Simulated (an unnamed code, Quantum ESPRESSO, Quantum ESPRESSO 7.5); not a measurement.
# Na(110), 5 layers, one monolayer of Ga on hollow sites: vacuum level and surface dipole

How much energy does it take to lift an electron out of Na(110), 5 layers, one monolayer of Ga on hollow sites, and how far do the settings matter?

Calculated with Quantum ESPRESSO 7.5; plane-wave DFT, PBE, GBRV ultrasoft pseudopotentials (geometry and cross-check by the unnamed code with PAW datasets; geometry under PBE).

Report form: the programs' logs are mostly left out.

### 1. Set-up

The cell holds 6 atoms: 5 Na and 1 Ga. Cell: a = 3.663 Å, b = 3.663 Å, c = 30.964 Å, α = 90.0°, β = 90.0°, γ = 70.5°. It derives from Na. Vacuum lies along c.

Coordinates:

```cif
data_structure
_symmetry_space_group_name_H-M 'P 1'
_symmetry_Int_Tables_number 1
_cell_length_a 3.6633
_cell_length_b 3.6633
_cell_length_c 30.9642
_cell_angle_alpha 90.000
_cell_angle_beta 90.000
_cell_angle_gamma 70.529
_cell_volume 391.77
loop_
_atom_site_label
_atom_site_type_symbol
_atom_site_fract_x
_atom_site_fract_y
_atom_site_fract_z
_atom_site_occupancy
Na1 Na 0.00000 0.00000 0.26805 1
Na2 Na 0.50000 0.50000 0.36465 1
Na3 Na 0.00000 0.00000 0.46125 1
Na4 Na 0.50000 0.50000 0.55784 1
Na5 Na 0.00000 0.00000 0.65444 1
Ga6 Ga 0.34000 0.34000 0.72029 1
```

### 2. Geometry from the unnamed code

The geometry comes first, from a plane-wave PAW code, so that the later runs on this slab share one structure.

Contents of input.yaml:

```yaml
crystal:
  lattice:
    - [2.9910616844, -2.115, 0.0]
    - [2.9910616844, 2.115, 0.0]
    - [0.0, 0.0, 30.9642467377]
  atoms:
    - { symbol: Na, position: [0.0, 0.0, 0.2680510871] }
    - { symbol: Na, position: [0.5, 0.5, 0.3646483565] }
    - { symbol: Na, position: [0.0, 0.0, 0.461245626] }
    - { symbol: Na, position: [0.5, 0.5, 0.5578428954] }
    - { symbol: Na, position: [0.0, 0.0, 0.6544401648] }
    - { symbol: Ga, position: [0.34, 0.34, 0.7202906262] }
kpoints:
  mp_grid: { grid: [8, 8, 1] }
hamiltonian:
  xc: pbe
scf:
  occupations: { method: fermi_dirac, width: 0.1 }
  convergence: { dr2_threshold: 1.0e-08 }
efield:
  axis: 3
  dipole_correction: true
  ramp_position: 0.97
  ramp_width: 0.04
relax:
  f_tol: 0.01
  constraints: [{ sites: [0, 1, 2] }]
output:
  write_potential: true
  write_density: true
  volumetric_format: npy
```

Launch:

```console
$ dft run input.yaml --threads 4 --pin off --max-ram 8192MiB --backend cpu --events-out ev --progress --plain --runs-dir out
```

Elapsed: 63 s, on 4 threads of Arm Neoverse N1, shared host; peak memory 0.75 GiB.

The steps of the relaxation:

```
step  energy less that of the first step (eV)  largest force component (eV/Å)
   1                                   0.0000                          0.3627
   2                                  -0.0389                          0.2202
   3                                  -0.0721                          0.0552
   4                                  -0.0803                          0.0116
   5                                  -0.0805                          0.0028
   6                                  -0.0806                          0.0031
   7                                  -0.0807                          0.0024
   8                                  -0.0807                          0.0014
```

The atoms that moved most (Å):

```
atom      dx     dy      dz  length
 Ga6   0.418  0.000   0.261   0.493
 Na5  -0.191  0.000  -0.026   0.193
 Na4  -0.088  0.000  -0.030   0.094
```

Final coordinates:

```xyz
6
Lattice="2.9911 -2.1150 0.0000 2.9911 2.1150 0.0000 0.0000 0.0000 30.9642" Properties=species:S:1:pos:R:3
Na    0.0000    0.0000    8.3000
Na    2.9911    0.0000   11.2911
Na    0.0000    0.0000   14.2821
Na    2.9026    0.0000   17.2427
Na   -0.1911    0.0000   20.2378
Ga    2.4522    0.0000   22.5642
```

The relaxation lowers the energy by 13 meV an atom. Held were the atoms numbered 1, 2 and 3; the forces quoted are those on the free ones.

Numbers from this step:

```
free energy                     : -11214.1402 eV
energy at zero smearing         : -11214.0879 eV
smearing term TS                : 0.1045 eV
Fermi energy                    : -0.2817 eV
symmetry operations             : 2
work function of the upper face : 3.876 eV
work function of the lower face : 2.871 eV
dipole along the normal         : -0.07028 e·Å
```

### 3. SCF with pw.x

A dipole correction (tefield, dipfield, eamp = 0) lets each face keep its own vacuum level; its ramp sits in the vacuum at emaxpos, and symmetry is switched off.

Level of this step: plane-wave DFT, PBE, GBRV ultrasoft pseudopotentials (Quantum ESPRESSO 7.5).

Contents of scf.in:

```
&control
  prefix = 'scf'
  outdir = './out'
  pseudo_dir = './pseudo'
  calculation = 'scf'
  tprnfor = .true.
  tefield = .true.
  dipfield = .true.
/
&system
  ibrav = 0
  nat = 6
  ntyp = 2
  ecutwfc = 40
  ecutrho = 200
  occupations = 'smearing'
  smearing = 'mv'
  degauss = 0.02
  edir = 3
  emaxpos = 0.97
  eopreg = 0.04
  eamp = 0.0
/
&electrons
  conv_thr = 1e-07
  mixing_beta = 0.4
  electron_maxstep = 120
  mixing_mode = 'local-TF'
/
ATOMIC_SPECIES
  Na  22.9898  na_pbe_v1.5.uspp.F.UPF
  Ga  69.7230  ga_pbe_v1.4.uspp.F.UPF
CELL_PARAMETERS angstrom
  2.99106168440000 -2.11500000000000 0.00000000000000
  2.99106168440000 2.11500000000000 0.00000000000000
  0.00000000000000 0.00000000000000 30.96424673770000
ATOMIC_POSITIONS crystal
  Na  0.000000000000 0.000000000000 0.268051087100
  Na  0.500000000000 0.500000000000 0.364648356500
  Na  0.000000000000 0.000000000000 0.461245626000
  Na  0.485208392528 0.485208392528 0.556859675063
  Na  -0.031943388311 -0.031943388311 0.653586336998
  Ga  0.409922980898 0.409922980898 0.728716257754
K_POINTS automatic
  8 8 1 0 0 0
```

Launch:

```console
$ OMP_NUM_THREADS=1 mpirun -n 4 pw.x -nk 4 -in scf.in > scf.out
```

Read from the output:

```
free energy             : -12136.2033 eV
Fermi energy            : -0.2766 eV
dipole along the normal : -0.07008 e·Å
```

Routines nest. By routine:

```
     routine   calls
       PWSCF       1
   electrons       1
     c_bands      48
     cegterg     441
       h_psi    2299
        fftw  112410
    vloc_psi    2299
    sum_band      48
     mix_rho      48
      calbec    2767
h_psi:calbec    2299
  add_vuspsi    2299
       s_psi    2299
        ffts    5878
```

The run needed 48 iterations to bring the estimated error under 1e-07 Ry; the largest force on any atom, held or free, is 0.02 eV/Å.

### 4. Electrostatic potential

The vacuum level is read from the electrostatic potential (plot_num = 11), averaged over planes.

Contents of pot.in:

```
&inputpp
  prefix = 'scf'
  outdir = './out'
  filplot = 'pot.dat'
  plot_num = 11
/
```

Launch:

```console
$ OMP_NUM_THREADS=1 mpirun -n 4 pp.x -in pot.in > pot.out
```

This step gave:

* work function of the upper face: 3.859 eV
* slope of the potential above: 2.44e-4 eV/Å
* upper vacuum line continued to the top atoms, over the Fermi level: 3.858 eV
* work function of the lower face: 2.857 eV
* slope of the potential below: -0.001272 eV/Å
* lower vacuum line continued to the bottom atoms, over the Fermi level: 2.849 eV

The potential energy, planar mean oscillates, so the rows of the table below give means over windows of 2.98 Å about each position, cut where the curve ends. Its maxima inside the range that stand out by 2 % of the span (Å: eV): 8.3: 23.4, 9.7: 1.84, 11.2: 23.5, 12.7: 1.85, 14.3: 23.5, 15.7: 1.79, 17.2: 23.5, 18.8: 1.79, 20.2: 23.7, 28.7: 3.86. Its minima: 7.5: 0.329, 9.1: 0.585, 10.6: 0.589, 12.0: 0.588, 13.5: 0.609, 15.0: 0.631, 16.4: 0.641, 18.0: 0.474, 19.5: 0.716, 22.6: -7.10.

Electrostatic potential energy of an electron, with the sawtooth; zero at the Fermi level. Table of potential energy, planar mean by z; means over each step:

```
z (Å)  potential energy, planar mean (eV)
 1.49                                2.87
 4.47                                2.82
 7.45                                7.39
10.43                                7.21
13.41                                7.24
16.39                                7.21
19.37                                7.31
22.35                               -1.73
25.33                                3.69
28.31                                3.86
```

Electrostatic potential energy in the ca plane at fractional y = 0.000, with atoms of Na within 0.2 Å of it. With pseudopotentials it is smooth inside the atoms' cores, unlike the true potential.

Values in eV, 6 rows by 16 columns, each cell a mean:
```
 77  79   1   2   2   1  95 108   1   3   4   4   4   4   4   4
  0   0   2   2   2   2   4   6   2   2   3   4   4   4   4   4
  1   1   2   2   2   2   1   1   2   1   3   4   4   4   4   4
  1   1   2   2   2   2   1   2   2   2   3   4   4   4   4   4
 11  11   1   2   2   2   1   1   2   3   4   4   4   4   4   4
109 111   1   2   2   1  80  91   1   3   4   4   4   4   4   4
```
Columns run along c (16.0 Å, from fractional 0.43 to 0.95 of the cell; values clipped at the 3rd and 97th percentile), rows up along a (3.7 Å). Atoms in or near the plane, at fractional coordinates: Na at (0.46, 0.00), Na at (0.65, 0.97).

The vacuum is flat to 1.3 meV/Å, so its level is well defined. Inside the slab the curve depends on the local part of the pseudopotentials; only the vacuum level has a meaning of its own.

### 5. Macroscopic average

average.x takes the planar mean and smooths it over a window of one repeat.

Contents of avg.in:

```
1
pot.dat
1.0
414
3
5.6522874054
```

Launch:

```console
$ OMP_NUM_THREADS=1 average.x < avg.in > avg.out
```

Numbers from this step:

| Quantity | Value |
| --- | --- |
| average.x's running mean inside the slab, on the run's own zero | 6.935 eV |
| mean potential by an exact Fourier window inside the slab, on the run's own zero | 6.935 eV |

The potential energy (planar mean) oscillates, so the rows of the table below give means over windows of 2.99 Å about each position, cut where the curve ends. Its maxima inside the range that stand out by 2 % of the span (Å: eV): 8.3: 23.6, 9.8: 1.84, 11.3: 23.6, 12.8: 1.86, 14.3: 23.7, 15.8: 1.79, 17.3: 23.6, 18.7: 1.79, 20.3: 23.9, 30.0: 3.86. Its minima: 7.5: 0.245, 9.0: 0.621, 10.5: 0.532, 12.0: 0.588, 13.5: 0.597, 15.0: 0.581, 16.5: 0.506, 18.0: 0.448, 19.4: 0.598, 22.6: -7.10.

Electrostatic potential energy of an electron, with the sawtooth; zero at the Fermi level; window 2.9911 Å. The potential energy by z; means over each step:

```
z (Å)  planar mean (eV)  running mean (eV)
 1.50              2.87               2.94
 4.49              2.81               2.75
 7.48              7.39               5.86
10.46              7.20               7.19
13.46              7.22               7.21
16.45              7.19               7.24
19.44              7.30               7.13
22.43             -1.69              0.418
25.42              3.72               3.30
28.41              3.86               3.82
```

Where the running mean is not flat inside, average.x's window, rounded to the grid, doesn't match the spacings there.

### 6. Valence density

The density shows how far the electrons spill into the vacuum.

Contents of rho.in:

```
&inputpp
  prefix = 'scf'
  outdir = './out'
  filplot = 'rho.dat'
  plot_num = 0
/
```

Launch:

```console
$ OMP_NUM_THREADS=1 mpirun -n 4 pp.x -in rho.in > rho.out
```

This step gave:

| Quantity | Value |
| --- | --- |
| electrons by integration | 64.00 e |

The valence density, planar mean oscillates, so the rows of the table below give means over windows of 2.98 Å about each position, cut where the curve ends. Its maxima inside the range that stand out by 2 % of the span (Å: e/Å³): 8.3: 1.02, 11.2: 1.01, 14.3: 1.01, 17.2: 1.02, 20.2: 1.01, 22.6: 2.25. Its minima: 10.0: 0.0294, 12.8: 0.0296, 15.7: 0.0299, 18.8: 0.0281, 21.2: 0.0605.

Mean over planes. Valence density, planar mean against z; means over each step:

z (Å), valence density, planar mean (e/Å³) and a bar:
```
     1.49       0.00 
     4.47       0.00 
     7.45       0.23 #############
    10.43       0.24 ##############
    13.41       0.24 ##############
    16.39       0.24 ##############
    19.37       0.24 ##############
    22.35       0.51 ##############################
    25.33       0.01 
    28.31       0.00
```

Valence density in the ca plane at fractional y = 0.000, with atoms of Na within 0.2 Å of it. It is the smooth field of the valence electrons, not physical close to the nuclei.

Ten steps, logarithmic in the rise over the least value, from '0' (0 e/Å³) to '9' (26 e/Å³), each cell a mean:
```
15873000000000000389720000000000000000000000
02431000000000000256410000000000000000000000
00000000000000000011100000000000000000000000
00000000000000000000000000000000000000000000
00000000000000000000000000000000000000000000
00000000000000000000000000000000000000000000
00000000000000000000000000000000000000000000
01210000000000000001000000000000000000000000
14762000000000000134310000000000000000000000
26984000000000000379620000000000000000000000
```
Columns run along c (16.0 Å, from fractional 0.43 to 0.95 of the cell), rows up along a (3.7 Å). Atoms in or near the plane, at fractional coordinates: Na at (0.46, 0.00), Na at (0.65, 0.97).

The density integrates to 64.000 electrons, as the 64 of the input ask.

### 7. Projected density of states

projwfc.x splits the states by atom and orbital; the spilling says how much the atomic basis misses.

Contents of pdos.in:

```
&projwfc
  prefix = 'scf'
  outdir = './out'
  filpdos = 'pdos'
  Emin = -8.277
  Emax = 3.723
  DeltaE = 0.1
  ngauss = 0
  degauss = 0.01
/
```

Launch:

```console
$ OMP_NUM_THREADS=1 mpirun -n 4 projwfc.x -in pdos.in > pdos.out
```

Read from the output:

```
spilling of the projection : 0.0035
```

Projected DOS an atom over height of the atomic layer and energy from the Fermi level. Columns are the atomic layers from the bottom up.

Ten even steps from '0' (0.00 states/eV) to '9' (1.45 states/eV), each cell a mean:
```
112119
211118
332317
333215
322229
321225
223212
212210
111100
011100
000000
000000
000000
000004
000006
000006
000003
000004
000002
000000
000000
000000
```
Columns: height of the atomic layer (Å) from 8.3 to 22.6 (not evenly spaced); rows upwards: energy from the Fermi level (eV) from -8.00 to 1.40.

The atomic orbitals miss 0.4 % of the occupied states; for empty states the projections can miss much more.

### 8. Ground state, with startingpot = atomic

A first try, with the settings that serve most slabs.

Contents of esm.try.in:

```
&control
  prefix = 'esm'
  outdir = './out'
  pseudo_dir = './pseudo'
  calculation = 'scf'
  tprnfor = .true.
/
&system
  ibrav = 0
  nat = 6
  ntyp = 2
  ecutwfc = 40
  ecutrho = 200
  occupations = 'smearing'
  smearing = 'mv'
  degauss = 0.02
  assume_isolated = 'esm'
  esm_bc = 'bc1'
/
&electrons
  conv_thr = 1e-07
  mixing_beta = 0.4
  electron_maxstep = 120
  mixing_mode = 'local-TF'
/
ATOMIC_SPECIES
  Na  22.9898  na_pbe_v1.5.uspp.F.UPF
  Ga  69.7230  ga_pbe_v1.4.uspp.F.UPF
CELL_PARAMETERS angstrom
  2.99106168440000 -2.11500000000000 0.00000000000000
  2.99106168440000 2.11500000000000 0.00000000000000
  0.00000000000000 0.00000000000000 30.96424673770000
ATOMIC_POSITIONS crystal
  Na  0.000000000000 0.000000000000 -0.230332585327
  Na  0.500000000000 0.500000000000 -0.133735315927
  Na  0.000000000000 0.000000000000 -0.037138046427
  Na  0.485208392528 0.485208392528 0.058476002636
  Na  -0.031943388311 -0.031943388311 0.155202664571
  Ga  0.409922980898 0.409922980898 0.230332585327
K_POINTS automatic
  8 8 1 0 0 0
```

Launch:

```console
$ OMP_NUM_THREADS=1 mpirun -n 4 pw.x -nk 4 -in esm.try.in > esm.try.out
```

The run ended without convergence. The estimated SCF accuracy went from 2.51e+03 Ry in the first cycle kept to 6.72 Ry at best and 156 Ry in the last.

From atomic densities this run did not converge under open boundaries; a start from the density of a periodic run is one way round.

### 9. SCF with pw.x

A plain periodic run, loosely converged, makes a sound starting density. Its levels are not used.

esm.pre.in, as its differences from the input of step 8:

```diff
@@ -1,3 +1,3 @@
 &control
-  prefix = 'esm'
+  prefix = 'esm.pre'
   outdir = './out'
@@ -16,7 +16,5 @@
   degauss = 0.02
-  assume_isolated = 'esm'
-  esm_bc = 'bc1'
 /
 &electrons
-  conv_thr = 1e-07
+  conv_thr = 1e-05
   mixing_beta = 0.4
```

Launch:

```console
$ OMP_NUM_THREADS=1 mpirun -n 4 pw.x -nk 4 -in esm.pre.in > esm.pre.out
```

Numbers from this step:

* free energy: -12136.2061 eV
* Fermi energy: -0.2662 eV

### 10. SCF with pw.x: open boundaries by the effective screening medium

The run with open boundaries is repeated, now from the density of the periodic run.

Open boundaries by another road: assume_isolated = 'esm' with bc1, the slab centred on z = 0.

esm.in, as its differences from the input of step 9:

```diff
@@ -1,3 +1,3 @@
 &control
-  prefix = 'esm.pre'
+  prefix = 'esm'
   outdir = './out'
@@ -16,5 +16,7 @@
   degauss = 0.02
+  assume_isolated = 'esm'
+  esm_bc = 'bc1'
 /
 &electrons
-  conv_thr = 1e-05
+  conv_thr = 1e-07
   mixing_beta = 0.4
@@ -22,2 +24,3 @@
   mixing_mode = 'local-TF'
+  startingpot = 'file'
 /
```

Launch:

```console
$ cp -r out/esm.pre.save out/esm.save
$ OMP_NUM_THREADS=1 mpirun -n 4 pw.x -nk 4 -in esm.in > esm.out
```

This step gave:

```
free energy                                                    : -12136.2034 eV
Fermi energy                                                   : -3.357 eV
vacuum line at the lower end of the cell, over the Fermi level : 2.855 eV
vacuum line at the upper end of the cell, over the Fermi level : 3.860 eV
```

The potential energy, planar mean oscillates, so the rows of the table below give means over windows of 2.98 Å about each position, cut where the curve ends. Its maxima inside the range that stand out by 2 % of the span (Å: eV): -7.1: 23.5, -5.6: 1.84, -4.1: 23.6, -2.6: 1.86, -1.1: 23.7, 0.3: 1.79, 1.8: 23.6, 3.3: 1.79, 4.8: 23.9. Its minima: -7.9: 0.185, -6.3: 0.624, -4.9: 0.470, -3.3: 0.567, -1.9: 0.551, -0.3: 0.540, 1.0: 0.505, 2.6: 0.526, 4.0: 0.598, 7.1: -7.11.

Electrostatic potential energy of an electron; zero at the Fermi level. Table of potential energy, planar mean by z; means over each step:

z (Å), potential energy, planar mean (eV) and a bar from the least value:
```
   -13.99        2.9 ###############
   -11.01        2.8 ###############
    -8.03        7.4 ##############################
    -5.05        7.2 #############################
    -2.07        7.2 ##############################
     0.91        7.2 #############################
     3.89        7.3 ##############################
     6.87       -1.7 
     9.85        3.7 ##################
    12.83        3.9 ##################
```

The vacuum levels are read from the outermost 0.7 Å of the cell on either side.

The run needed 21 iterations to bring the estimated error under 1e-07 Ry; the largest force on any atom, held or free, is 0.02 eV/Å.

The upper level is 3.860 eV against 3.859 eV from the periodic run.

### 11. SCF with pw.x: vdW-DF-cx, GBRV ultrasoft

The geometry stays; functional or pseudopotentials change.

Level of this step: plane-wave DFT, vdW-DF-cx, GBRV ultrasoft pseudopotentials made under PBE (Quantum ESPRESSO 7.5). input_dft overrides the functional of the files.

gbrv-vdw-df-cx.in, as its differences from the input of step 10:

```diff
@@ -1,3 +1,3 @@
 &control
-  prefix = 'esm'
+  prefix = 'gbrv-vdw-df-cx'
   outdir = './out'
@@ -13,2 +13,3 @@
   ecutrho = 200
+  input_dft = 'vdw-df-cx'
   occupations = 'smearing'
@@ -24,3 +25,2 @@
   mixing_mode = 'local-TF'
-  startingpot = 'file'
 /
```

Launch:

```console
$ OMP_NUM_THREADS=1 mpirun -n 4 pw.x -nk 4 -in gbrv-vdw-df-cx.in > gbrv-vdw-df-cx.out
```

Read from the output:

```
free energy                                                    : -12119.9419 eV
Fermi energy                                                   : -3.431 eV
vacuum line at the lower end of the cell, over the Fermi level : 2.897 eV
vacuum line at the upper end of the cell, over the Fermi level : 3.964 eV
```

The potential energy, planar mean oscillates, so the rows of the table below give means over windows of 2.98 Å about each position, cut where the curve ends. Its maxima inside the range that stand out by 2 % of the span (Å: eV): -7.1: 23.4, -5.6: 1.74, -4.1: 23.5, -2.6: 1.78, -1.1: 23.6, 0.3: 1.72, 1.8: 23.5, 3.3: 1.74, 4.8: 23.8. Its minima: -7.9: 0.0684, -6.3: 0.512, -4.9: 0.377, -3.3: 0.485, -1.9: 0.469, -0.3: 0.458, 1.0: 0.422, 2.6: 0.454, 4.0: 0.534, 7.1: -7.11.

Electrostatic potential energy of an electron; zero at the Fermi level. The potential energy, planar mean by z; means over each step:

```
 z (Å)  potential energy, planar mean (eV)
-13.99                                2.90
-11.01                                2.84
 -8.03                                7.26
 -5.05                                7.11
 -2.07                                7.15
  0.91                                7.12
  3.89                                7.24
  6.87                               -1.68
  9.85                                3.76
 12.83                                3.96
```

The upper face goes from 3.860 eV (PBE, GBRV) to 3.964 eV, a change of +0.104 eV.

(Continued in part 2 of 2.)

[Logs are printed without paths, hosts, clocks, repeated set-up lines and the standing remarks that a program may print on its own settings, such as how far it seeks lower states.]

[Hosts, paths, dates, database ids (printed as entryN), source tags and the programs' standing remarks are cut or masked in the printed files.]

[Maps of the electrostatic potential energy from the unnamed code leave out the sawtooth potential of an applied field or a dipole correction, so their vacuum need not be flat; planar profiles and work functions include it.]
